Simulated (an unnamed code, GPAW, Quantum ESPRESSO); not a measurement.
# Effective band structure of SrMgAl4Si4 (Mg on 50 % of the Sr sites, one arrangement), part 3 of 8

Aim: the bands of SrMgAl4Si4 (Mg on 50 % of the Sr sites, one arrangement) unfolded onto the small cell's zone, to see what the second element does to them.

unnamed code, Quantum ESPRESSO 7.5 and GPAW 26.7.0; DFT, PBEsol, plane-wave PAW, default files, scalar-relativistic (the session's first sound run).

So far: Starting point; Relaxation; Unfolding onto the small cell.

The structure was built from a prototype and need not be the compound's stable phase.

### 3. Unfolding onto the small cell (continued)

Shapes are the site's partial DOS without matrix elements, which overweights lines from ligand s bands. Table of intensity by emission energy less the core level's binding energy, zero at the Fermi level; read off at these points; 7 of 11 lines; values in % of the unpolarised maximum:

```csv
emission energy less the core level's binding energy (eV),"Mg L2,3",Si K-beta,"Si K-beta, E along x","Si K-beta, E along y","Si K-beta, E along z","Si L2,3",Al K-beta
-18.50,0.304,0.564,0.550,0.548,0.594,0.424,0.803
-18.00,0.399,0.804,0.782,0.777,0.854,0.576,1.10
-17.50,0.591,1.21,1.17,1.16,1.29,0.885,1.60
-17.00,0.830,1.57,1.52,1.52,1.66,1.25,2.05
-16.50,0.736,1.39,1.34,1.36,1.46,1.07,1.85
-16.00,0.575,1.00,0.971,0.986,1.05,0.815,1.44
-15.50,0.534,0.766,0.745,0.754,0.800,0.741,1.23
-15.00,0.560,0.662,0.645,0.651,0.689,0.769,1.18
-14.50,0.626,0.630,0.614,0.618,0.656,0.856,1.24
-14.00,0.731,0.640,0.624,0.626,0.670,0.998,1.36
-13.50,0.886,0.683,0.663,0.665,0.720,1.21,1.57
-13.00,1.12,0.755,0.729,0.730,0.807,1.51,1.86
-12.50,1.49,0.867,0.827,0.828,0.944,1.98,2.30
-12.00,2.13,1.04,0.973,0.972,1.17,2.75,2.98
-11.50,3.49,1.32,1.20,1.20,1.56,4.23,4.12
-11.00,7.24,1.85,1.60,1.59,2.36,7.81,6.27
-10.50,16.7,2.82,2.34,2.31,3.81,17.1,10.6
-10.00,22.2,4.00,3.42,3.41,5.18,27.8,17.3
-9.50,23.0,4.97,4.57,4.58,5.76,36.7,25.7
-9.00,27.5,5.70,5.56,5.56,5.99,51.1,36.0
-8.50,31.7,5.86,5.93,5.94,5.71,68.1,45.6
-8.07,32.8,5.56,5.80,5.82,5.07,84.2,52.6
-8.00,32.8,5.53,5.79,5.81,5.00,88.6,53.6
-7.50,19.8,5.46,5.82,5.85,4.70,79.7,46.7
-7.00,8.96,6.39,6.96,7.01,5.18,24.2,24.3
-6.50,8.90,10.1,11.4,11.5,7.45,10.9,16.4
-6.00,21.7,21.0,24.5,24.7,13.9,9.29,19.7
-5.50,54.5,35.9,41.1,41.5,25.2,13.8,28.7
-5.00,82.6,42.9,45.3,46.0,37.3,22.7,35.3
-4.50,90.6,47.4,47.3,47.1,47.8,32.4,44.3
-4.38,93.7,48.2,47.6,47.3,49.6,33.3,47.0
-4.00,73.1,49.0,47.8,47.7,51.4,29.6,54.1
-3.50,64.4,52.8,52.6,53.0,52.9,19.2,65.9
-3.00,61.6,66.6,67.8,66.5,65.4,13.6,86.5
-2.50,62.2,81.3,82.2,83.0,78.8,17.0,99.7
-2.00,95.3,89.6,86.9,85.4,96.5,13.6,89.9
-1.88,99.8,91.9,87.6,86.3,102,13.1,86.4
-1.78,98.8,93.8,87.8,87.2,106,12.6,83.3
-1.58,95.0,96.9,87.5,87.8,115,11.3,76.8
-1.50,91.4,97.8,87.2,87.6,118,10.7,74.0
-1.27,80.8,99.9,86.0,87.3,126,9.87,66.3
-1.00,53.4,94.7,81.2,83.8,119,9.45,55.9
-0.50,24.7,62.9,59.1,57.8,71.3,5.02,32.0
0.00,9.69,29.2,27.4,27.7,30.2,3.06,15.7
0.50,1.49,10.4,9.73,9.76,11.3,0.629,6.38
1.00,1.07,5.76,5.39,5.41,6.32,0.506,3.94
```

Recipe: projected DOS times atomic cross section and asymmetry factor (linear light, 30° from the polarisation), occupied states only, Fermi edge at 300 K, a Lorentzian width of 0.1 eV growing by 0.08 eV per eV of binding energy, and a resolution of 0.3 eV. Curves are cut 10 eV under the photon energy, above any shell that the free atom's threshold puts out of reach, or at the lower edge of the window: 11.2 eV at 21.2 eV, 18.8 eV at 150 eV, 18.8 eV at 1486.7 eV and 18.8 eV at 5950 eV. A star in tables and legends marks shells that hold the states left over by the projection (1.6 % of the filled ones), a stand-in for orbitals that the files don't project on. Matrix elements of the solid and inelastic losses aren't modelled, nor non-dipole terms, which matter above 3 keV.

Share of each shell in the spectrum's area (%), by photon energy:

```csv
shell,21.2 eV,150 eV,1486.7 eV,5950 eV
Al 3s,15.5,9.0,8.2,8.7
Al 3p,6.1,12.2,1.5,0.3
Mg 3s,2.1,0.9,0.7,0.7
Si 3s,20.2,20.4,19.7,22.2
Si 3p,39.9,40.2,6.2,1.5
Sr 4p,0.0,16.3,62.7,65.2
Sr 4d*,15.2,0.5,0.4,0.1
```

Cross sections used, in Mb an electron:

```csv
shell,21.2 eV,150 eV,1486.7 eV,5950 eV
Al 3s,0.15,0.028,3.5e-4,1.0e-5
Al 3p,0.070,0.018,4.0e-5,3.1e-7
Mg 3s,0.12,0.016,1.8e-4,4.8e-6
Si 3s,0.13,0.041,5.3e-4,1.6e-5
Si 3p,0.15,0.034,8.8e-5,7.5e-7
Sr 4p,-,0.046,0.0018,5.6e-5
Sr 4d*,2.5,0.028,2.4e-4,1.8e-6
```

States with weight above 0.08 nearest the zero at Γ of the zone, within the window kept, -9.0 to 3.6 eV (levels that the program groups as degenerate share a row):

```csv
E (eV),"weight, total"
-1.26,0.97
-1.25,0.95
-0.11,0.84
0.29,0.85
0.31,0.99
0.49,0.16
0.66,0.17
0.92,0.73
1.15,0.22
1.32,0.47
```

States with weight above 0.08 nearest the zero at M of the zone, within the window kept, -9.0 to 3.6 eV (levels that the program groups as degenerate share a row):

```csv
E (eV),"weight, total"
-2.46,0.97
-2.41,0.41
-2.22,0.20
-1.19,0.09
-0.99,0.94
-0.34,0.93
1.03,0.15
1.19,0.36
2.40,0.86
2.55,0.68
```

States with weight above 0.08 nearest the zero at K of the zone, within the window kept, -9.0 to 3.6 eV (levels that the program groups as degenerate share a row):

```csv
E (eV),"weight, total"
-2.92,0.34
-2.50,0.39
-2.50,0.87
-2.28,0.61
-2.14,0.52
-1.79,0.15
-1.36,0.12
0.66,0.65
1.67,0.16
2.73,0.11
```

States with weight above 0.08 nearest the zero at A of the zone, within the window kept, -9.0 to 3.6 eV (levels that the program groups as degenerate share a row):

```csv
E (eV),"weight, total"
-2.12,0.31
-1.03,0.99
-1.01,0.99
-0.25,0.37
-0.20,0.92
-0.18,0.67
0.73,0.97
1.97,0.61
2.09,0.59
2.14,0.96
```

The largest force component on a free atom is 0.008 eV/Å, so the atoms are at rest for these settings too. At the Fermi level the DOS is 3.10 states/eV a cell, and on the broadened curves Si 3p holds 52 % of the total there.

The run (unnamed code, SCF, states at listed k-points, fields at the nuclei and DOS, PBEsol, SrMgAl4Si4, 20 atoms, k-mesh 6×6×4, cutoff 420 eV) took 34 s on 8 threads of Arm Neoverse V2, shared host.

[end of part 3 of 8]

[Logs are printed without paths, hosts, clocks, repeated set-up lines and the standing remarks that a program may print on its own settings, such as how far it seeks lower states.]

[Hosts, paths, dates, database ids (printed as entryN), source tags and the programs' standing remarks are cut or masked in the printed files.]

[Maps of the electrostatic potential energy from the unnamed code leave out the sawtooth potential of an applied field or a dipole correction, so their vacuum need not be flat; work functions include it.]
